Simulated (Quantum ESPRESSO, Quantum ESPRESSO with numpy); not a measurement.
**CdH2 (invented, CdI2 type): polar coupling, polarons and model mobilities**

Estimate the carrier mobilities of CdH2 (invented, CdI2 type) from masses, dielectric constants, phonons and deformation potentials. The cell was relaxed beforehand at this level; its volume lies 16.4 % under that of the starting entry.

Calculated with Quantum ESPRESSO 7.5; DFT PBE, scalar-relativistic, plane waves, SG15 norm-conserving pseudopotentials.

## 1. The structure

It takes space group P-3m1 (No. 164, trigonal). Conventional cell: a = 3.170 Å, b = 3.170 Å, c = 5.156 Å, α = 90.00°, β = 90.00°, γ = 120.00°. Nearest to Cd lie 6 H at 2.09 Å. H has 3 Cd at 2.09 Å nearest. Farther neighbours are not listed.

## 2. Ground state

The self-consistent density of the unstrained cell, on which its band runs build.

Contents of scf.in:

```
 &control
    calculation='scf',
    prefix='x',
    outdir='./tmp',
    pseudo_dir='./pseudo',
    tprnfor=.true.,
    tstress=.true.,
 /
 &system
    ibrav=0,
    nat=3,
    ntyp=2,
    ecutwfc=60.0,
    occupations='fixed',
    nbnd=13,
 /
 &electrons
    conv_thr=1.0d-12,
    mixing_beta=0.7,
    electron_maxstep=100,
 /
ATOMIC_SPECIES
 Cd    112.4140  Cd.upf
 H       1.0080  H.upf
CELL_PARAMETERS angstrom
     3.169670941    0.000000000    0.000000000
    -1.584835470    2.745015557    0.000000000
     0.000000000    0.000000000    5.156278578
ATOMIC_POSITIONS crystal
 Cd     0.000000000   0.000000000   0.000000000
 H      0.333333333   0.666666667   0.197676118
 H      0.666666667   0.333333333   0.802323882
K_POINTS automatic
 9 9 4 0 0 0
```

Run with:

```
$ OMP_NUM_THREADS=1 mpirun -n 4 pw.x -nk 4 -in scf.in > scf.out
```

The program printed:

```text
Program PWSCF v.7.5

     This program is part of the open-source Quantum ESPRESSO suite
     for quantum simulation of materials; please cite
         "P. Giannozzi et al., J. Phys.:Condens. Matter 21 395502 (2009);
         "P. Giannozzi et al., J. Phys.:Condens. Matter 29 465901 (2017);
         "P. Giannozzi et al., J. Chem. Phys. 152 154105 (2020);
     in publications or presentations arising from this work. More details at

     Message from routine setup:
[...]
Total force =     0.000012     Total SCF correction =     0.000000

     Computing stress (Cartesian axis) and pressure

          total   stress  (Ry/bohr**3)                   (kbar)     P=       -0.72
  -0.00000444   0.00000000  -0.00000000           -0.65        0.00       -0.00
   0.00000000  -0.00000444  -0.00000000            0.00       -0.65       -0.00
   0.00000000   0.00000000  -0.00000591            0.00        0.00       -0.87

     Writing all to output data dir ./tmp/x.save/ :
     XML data file, charge density, pseudopotentials, collected wavefunctions

   JOB DONE.
[key lines of the parts left out:]
!    total energy              =    -313.11498661 Ry
convergence has been achieved in  10 iterations
```

Run time: 6.6 s. Hardware: 4 MPI ranks of Arm Neoverse V1, shared host; peak memory 0.09 GiB; 26 s of CPU time.

A gap read on the k-mesh alone can miss the band edges.

This step gave:

```yaml
free_energy: -4260.1464 eV
energy_per_atom: -1420.0488 eV
volume_per_atom: 14.95 Å³
pressure: -0.07233 GPa
gap_on_the_ground_state_mesh: 1.635 eV
```

At this level the gap is 1.63 eV on the k-mesh of the self-consistent run, which can miss the band edges.

## 3. Effective masses

Central differences along 13 directions give the curvature at each extremum. Two step lengths are used, which the caption names.

Contents of bands.in:

```
 &control
  verbosity = 'high'
    calculation='bands',
    prefix='x',
    outdir='./tmp',
    pseudo_dir='./pseudo',
 /
 &system
  nbnd = 20
    ibrav=0,
    nat=3,
    ntyp=2,
    ecutwfc=60.0,
    occupations='fixed',
 /
 &electrons
  diago_full_acc = .true.
  diago_thr_init = 1.0d-9
    conv_thr=1.0d-12,
    mixing_beta=0.7,
    electron_maxstep=100,
 /
ATOMIC_SPECIES
 Cd    112.4140  Cd.upf
 H       1.0080  H.upf
CELL_PARAMETERS angstrom
     3.169670941    0.000000000    0.000000000
    -1.584835470    2.745015557    0.000000000
     0.000000000    0.000000000    5.156278578
ATOMIC_POSITIONS crystal
 Cd     0.000000000   0.000000000   0.000000000
 H      0.333333333   0.666666667   0.197676118
 H      0.666666667   0.333333333   0.802323882
K_POINTS crystal
 106
   0.333333333  0.333333333  0.000000000 1
   0.353512085  0.323243957  0.000000000 1
   0.333333333  0.350808645  0.000000000 1
   0.333333333  0.333333333  0.032825889 1
   0.347601866  0.338555979  0.000000000 1
   0.347601866  0.313842156  0.000000000 1
   0.347601866  0.326199067  0.023211409 1
   0.347601866  0.326199067 -0.023211409 1
      [... 98 more points cut here ...]
```

Run with:

```
$ OMP_NUM_THREADS=1 mpirun -n 4 pw.x -nk 4 -in bands.in > bands.out
```

The program printed:

```text
[banner, memory and clock lines left out]
Program PWSCF v.7.5

     Atomic positions and unit cell read from directory:
     ./tmp/x.save/

     Message from routine setup:
     using ibrav=0 with symmetry is DISCOURAGED, use correct ibrav instead

     G-vector sticks info

     bravais-lattice index     =            0
     lattice parameter (alat)  =       5.9898  a.u.
     unit-cell volume          =     302.7554 (a.u.)^3
     number of atoms/cell      =            3
     number of atomic types    =            2
     number of electrons       =        22.00
[...]
16.1314  17.3638  25.5569  25.9561

          k = 0.3333 0.5975 0.0000 (  2394 PWs)   bands (ev):

[...]
16.1054  17.3704  25.5186  25.9918

          k = 0.3333 0.5774 0.0202 (  2394 PWs)   bands (ev):

[...]
15.9523  17.3549  25.7908  25.7908

     [... levels at further points cut ...]
          k = 0.2596 0.3859-0.0233 (  2373 PWs)   bands (ev):

   -96.3775 -57.4350 -57.4252 -57.4125  -2.9862  -2.4721  -2.4156  -2.1759
    -1.9097   1.2575   5.2599   8.6947  10.6959  12.4581  14.0020  15.3997
    18.4008  19.6290  22.3384  24.9822

     XML data file, pseudopotentials, collected wavefunctions
```

It took 11 s on 4 MPI ranks; peak memory 0.09 GiB.

Numbers from this step:

```
gap                             : 1.601 eV
least direct gap at the extrema : 2.835 eV
```

Principal masses from central differences at 0.008 and 0.03 1/Å; none where several bands meet, where no mass tensor could be fitted or where the gap at the point is too small for a parabola; 0.04 and 0.08 1/Å away from Γ, extrapolated to zero step, since the plane-wave count jumps with k. Band extrema:

```
      band     point      k1      k2  k3  valleys in the zone  degeneracy  E - E_VBM (eV)  direct gap there (eV)  m1 (m_e)  m2 (m_e)  m3 (m_e)  DOS mass of one valley (m_e)  conductivity mass (m_e)  non-parabolicity (1/eV)
conduction         K  0.3333  0.3333   0                    2           1           1.601                  2.835     0.224     0.224      2.37                         0.493                    0.321                        -
   valence  Γ-K 0.71  0.2363  0.2363   0                    6           1               0                   3.29     0.353     0.651      2.18                         0.794                    0.621                        -
```

The refined gap is 1.601 eV, 33 meV under the value on the ground-state mesh, which misses an extremum.

## 4. Deformation potentials

Levels of different cells share no zero. Differences between bands need none; single edges are taken against the potential at the nuclei and a deep semicore band.

This step: DFT PBE, scalar-relativistic, plane waves, SG15 norm-conserving pseudopotentials (Quantum ESPRESSO with numpy post-processing).

Numbers from this step:

```
modulus for uniform scaling (Voigt)     : 24.9 GPa
conduction volume potential             : -3.585 eV, from the deepest semicore band
valence volume potential                : -1.323 eV, from the deepest semicore band
longitudinal constants                  : 67.1, 67.1, 2 GPa, along x, y and z of the run's Cartesian frame, ions relaxed
effective acoustic potentials           : 4.27, 2.13 eV, electrons and holes, as the scattering model takes them: the volume part, with a shear part where a uniaxial potential or b and d were obtained; below cubic symmetry the r.m.s. over the strain directions that were run, each counted once
bulk modulus                            : 1.9 GPa
volume deformation potential of the gap : -2.263 eV, dE_gap/dlnV
```

Central differences at +-0.01; hydro per unit volume strain; mean over a degenerate set; potential at the nuclei: smooth potential under a Gaussian of 0.2 Å, mean over atoms; neither reference gives absolute potentials. Deformation, by row:

```
strain        band     point  kx (Å⁻¹)  ky (Å⁻¹)  kz (Å⁻¹)  dE/d(strain), from the electrostatic potential at the nuclei (eV)  the same from the deepest semicore band (eV)  lowest branch less the mean (eV)  highest branch less the mean (eV)
 hydro  conduction         K     0.661     1.144         0                                                             -3.755                                        -3.585                                 -                                  -
 hydro     valence  Γ-K 0.71    -0.937         0         0                                                             -1.492                                        -1.323                                 -                                  -
    xx  conduction         K     0.661     1.144         0                                                             -6.182                                        -5.941                                 -                                  -
    xx     valence  Γ-K 0.71    -0.937         0         0                                                             -5.245                                        -5.004                                 -                                  -
    xx     valence  Γ-K 0.71    -0.468    -0.811         0                                                             -0.085                                         0.156                                 -                                  -
    zz  conduction         K     0.661     1.144         0                                                                1.1                                         1.116                                 -                                  -
    zz     valence  Γ-K 0.71    -0.937         0         0                                                             -0.861                                        -0.845                                 -                                  -
```

One per cent more volume, by uniform scaling, moves the gap of 1.60 eV by -23 meV.

## 5. Linear response at Γ

The response to fields and displacements at Γ gives ε∞, the Born charges and the optical modes.

This step: DFT PBE, scalar-relativistic, plane waves, SG15 norm-conserving pseudopotentials (Quantum ESPRESSO 7.5).

Contents of ph.in:

```
phonons
 &inputph
    prefix='x',
    outdir='./tmp',
    fildyn='g.dyn',
    tr2_ph=1.0d-16,
    epsil=.true.,
 /
0.000000000 0.000000000 0.000000000
```

scf.in is that of step 2.

Run with:

```
$ OMP_NUM_THREADS=1 mpirun -n 4 ph.x -nk 4 -in ph.in > ph.out
```

The program printed:

```text
[banner, memory and clock lines left out]
Program PHONON v.7.5

     ./tmp/x.save/

     IMPORTANT: XC functional enforced from input :
     Exchange-correlation= PBE
                           (   1   4   3   4   0   0   0)
     Any further DFT definition will be discarded
     Please, verify this is what you really want

     G-vector sticks info

     Reading collected, re-writing distributed wavefunctions in ./tmp/

     Number and degeneracy of irreps per q-point
       N         xq(1)         xq(2)         xq(3)   N irreps
[...]
freq (    8) =      24.649326 [THz] =     822.213029 [cm-1]
     freq (    9) =      28.857863 [THz] =     962.594708 [cm-1]
 **************************************************************************

     Mode symmetry, D_3d (-3m)  point group:

     freq (   1-   2) =         -5.1  [cm-1]   --> E_u  L_3'       I
     freq (   3-   3) =          3.5  [cm-1]   --> A_2u L_2'       I
     freq (   4-   5) =        290.0  [cm-1]   --> E_u  L_3'       I
     freq (   6-   6) =        765.4  [cm-1]   --> A_2u L_2'       I
     freq (   7-   8) =        822.2  [cm-1]   --> E_g  L_3        R
     freq (   9-   9) =        962.6  [cm-1]   --> A_1g L_1        R
```

Elapsed: 2.6 min, on 4 MPI ranks; peak memory 0.14 GiB.

ε∞:

```
7.51 0.00 0.00
0.00 7.51 0.00
0.00 0.00 2.64
```

Born charge (rows field, columns displacement), before the sum rule (e), principal values of the symmetric part by kind of site:

```
atom  atoms with these values    low  middle   high   mean
 Cd1                        1   0.72    2.74   2.74   2.07
  H2                        2  -1.37   -1.37  -0.36  -1.03
```

In full for H2:

```
-1.37  0.00  0.00
 0.00 -1.37  0.00
 0.00  0.00 -0.36
```

Normalised displacements of the dynamical-matrix file; no sum rule. Modes at Γ, with each element's share of the kinetic energy (negative means imaginary):

```
mode  frequency (cm⁻¹)     symmetry  Cd %  H %
   1              -5.1   E_u L_3' I    98    2
   2              -5.1   E_u L_3' I    98    2
   3               3.5  A_2u L_2' I    98    2
   4             290.0   E_u L_3' I     2   98
   5             290.0   E_u L_3' I     2   98
   6             765.4  A_2u L_2' I     2   98
   7             822.2    E_g L_3 R     0  100
   8             822.2    E_g L_3 R     0  100
   9             962.6   A_1g L_1 R     0  100
```

Displacements in mode 4 (290.0 cm⁻¹), the largest set to 1:
```
Cd1 -0.01 -0.02  0.00
H2   0.44  1.00  0.00
H3   0.44  1.00  0.00
```

Displacements in mode 7 (822.2 cm⁻¹), the largest set to 1:
```
Cd1  0.00  0.00  0.00
H2  -0.44 -1.00  0.00
H3   0.44  1.00  0.00
```

The principal values of the ε∞ are 2.64, 7.51 and 7.51. Mean Born charge (rows field, columns displacement), before the sum rule: Cd1 2.07, H2 -1.03 e.

## 6. Modes, infrared intensities and the static constant

The dynamical matrix is diagonalised with the sum rule, and the modes' dipoles give the ionic part of the static constant.

Contents of dynmat.in:

```
 &input
    fildyn='g.dyn',
    asr='simple',
    fileig='dynmat.eig',
    lperm=.true.,
 /
```

Run with:

```
$ dynmat.x -in dynmat.in > dynmat.out
```

The program printed:

```text
[banner, memory and clock lines left out]
Program DYNMAT v.7.5

     Reading Dynamical Matrix from file g.dyn
     ...Force constants read
     ...epsilon and Z* read
     A direction for q was not specified:TO-LO splitting will be absent

     Polarizability (A^3 units)
     multiply by 0.380466 for Clausius-Mossotti correction
        23.227416   -0.000000    0.000000
        -0.000000   23.227416    0.000000
         0.000000   -0.000000    5.866315

     IR activities are in (D/A)^2/amu units

# mode   [cm-1]    [THz]      IR
    1     -0.00   -0.0000    0.0000
[...]
... with zone-center polar mode contributions
[...]
0.000000   56.303472   -0.000000
        -0.000000   -0.000000    3.137048

00     0.000000   0.000000   )
 ( -0.560646   0.000000     0.430902   0.000000    -0.000000   0.000000   )
 (  0.560646   0.000000    -0.430902   0.000000     0.000000   0.000000   )
     freq (    9) =      28.858980 [THz] =     962.631954 [cm-1]
 (  0.000000   0.000000    -0.000000   0.000000     0.000000   0.000000   )
 (  0.000000   0.000000    -0.000000   0.000000    -0.707107   0.000000   )
 (  0.000000   0.000000     0.000000   0.000000     0.707107   0.000000   )
 **************************************************************************
```

Wall time 0.46 s (1 thread); peak memory 0.14 GiB.

Unit eigenvectors of the mass-weighted matrix after the sum rule; no LO-TO term. Modes at Γ, with each element's share of the kinetic energy:

```
mode  frequency (cm⁻¹)     symmetry  Cd %  H %
   1               0.0   E_u L_3' I    98    2
   2               0.0   E_u L_3' I    98    2
   3               0.0  A_2u L_2' I    98    2
   4             291.4   E_u L_3' I     2   98
   5             291.4   E_u L_3' I     2   98
   6             765.4  A_2u L_2' I     2   98
   7             822.7    E_g L_3 R     0  100
   8             822.7    E_g L_3 R     0  100
   9             962.6   A_1g L_1 R     0  100
```

Each mode apart, no LO-TO term. Lines of the infrared spectrum (strongest = 100):

```
position (cm⁻¹)  lines merged        label  IR intensity, relative
            291             2   E_u L_3' I                     100
            765             1  A_2u L_2' I                     3.5
            823             2    E_g L_3 R                     0.0
            963             1   A_1g L_1 R                     0.0
```

ε₀ (ions relaxed, fixed cell):

```
56.30  0.00  0.00
 0.00 56.30  0.00
 0.00  0.00  3.14
```

The highest mode in this list at Γ, 962.6 cm⁻¹, is mostly motion of H (100 % of the kinetic energy). The infrared spectrum is led by the line at 291 cm⁻¹ (E_u L_3' I).

## 7. Zone-centre modes with the field of longitudinal waves

Contents of dynmat.in:

```
 &input
    fildyn='g.dyn',
    asr='simple',
    fileig='dynmat.eig',
    q(1)=1.0,
    q(2)=0.0,
    q(3)=0.0,
 /
```

Run with:

```
$ dynmat.x -in dynmat.in > dynmat.out
```

The program printed:

```text
[banner, memory and clock lines left out]
Program DYNMAT v.7.5

     Reading Dynamical Matrix from file g.dyn
     ...Force constants read
     ...epsilon and Z* read

     Polarizability (A^3 units)
     multiply by 0.380466 for Clausius-Mossotti correction
        23.227416   -0.000000    0.000000
        -0.000000   23.227416    0.000000
         0.000000   -0.000000    5.866315

     IR activities are in (D/A)^2/amu units

# mode   [cm-1]    [THz]      IR
    1     -0.00   -0.0000    0.0000
    2     -0.00   -0.0000    0.0000
    3      0.00    0.0000    0.0000
[...]
freq (    7) =      24.664436 [THz] =     822.717036 [cm-1]
 (  0.000000   0.000000    -0.000000   0.000000    -0.000000   0.000000   )
 (  0.404682   0.000000     0.579856   0.000000    -0.000000   0.000000   )
 ( -0.404682   0.000000    -0.579856   0.000000    -0.000000   0.000000   )
     freq (    8) =      24.664436 [THz] =     822.717036 [cm-1]
[...]
freq (    9) =      28.858980 [THz] =     962.631954 [cm-1]
[...]
(  0.000000   0.000000    -0.000000   0.000000     0.707107   0.000000   )
 ( -0.000000   0.000000     0.000000   0.000000    -0.707107   0.000000   )
 **************************************************************************
```

Elapsed: 0.45 s, on 1 thread; peak memory 0.14 GiB.

## 8. Zone-centre modes with the field of longitudinal waves

Contents of dynmat.in:

```
 &input
    fildyn='g.dyn',
    asr='simple',
    fileig='dynmat.eig',
    q(1)=0.0,
    q(2)=0.0,
    q(3)=1.0,
 /
```

Run with:

```
$ dynmat.x -in dynmat.in > dynmat.out
```

The program printed:

```text
[banner, memory and clock lines left out]
Program DYNMAT v.7.5

     Reading Dynamical Matrix from file g.dyn
     ...Force constants read
     ...epsilon and Z* read

     Polarizability (A^3 units)
     multiply by 0.380466 for Clausius-Mossotti correction
        23.227416   -0.000000    0.000000
        -0.000000   23.227416    0.000000
         0.000000   -0.000000    5.866315

     IR activities are in (D/A)^2/amu units

# mode   [cm-1]    [THz]      IR
    1     -0.00   -0.0000    0.0000
    2      0.00    0.0000    0.0000
    3      0.00    0.0000    0.0000
[...]
freq (    7) =      24.664436 [THz] =     822.717036 [cm-1]
 (  0.000000   0.000000     0.000000   0.000000    -0.000000   0.000000   )
 (  0.427605   0.000000    -0.563164   0.000000    -0.000000   0.000000   )
 ( -0.427605   0.000000     0.563164   0.000000    -0.000000   0.000000   )
     freq (    8) =      24.999877 [THz] =     833.906149 [cm-1]
[...]
freq (    9) =      28.858980 [THz] =     962.631954 [cm-1]
[...]
(  0.000000   0.000000     0.000000   0.000000    -0.707107   0.000000   )
 (  0.000000   0.000000    -0.000000   0.000000     0.707107   0.000000   )
 **************************************************************************
```

Run time: 0.45 s. Hardware: 1 thread; peak memory 0.14 GiB.

(Continued in part 2 of 2.)

[Launcher and loader lines and one remark on files are left out of these logs.]

[Logs are printed without paths, hosts, clocks, repeated set-up lines and the standing remarks that a program may print on its own settings, such as how far it seeks lower states.]

[Hosts, paths, dates, database ids (printed as entryN), source tags and the programs' standing remarks are cut or masked in the printed files.]
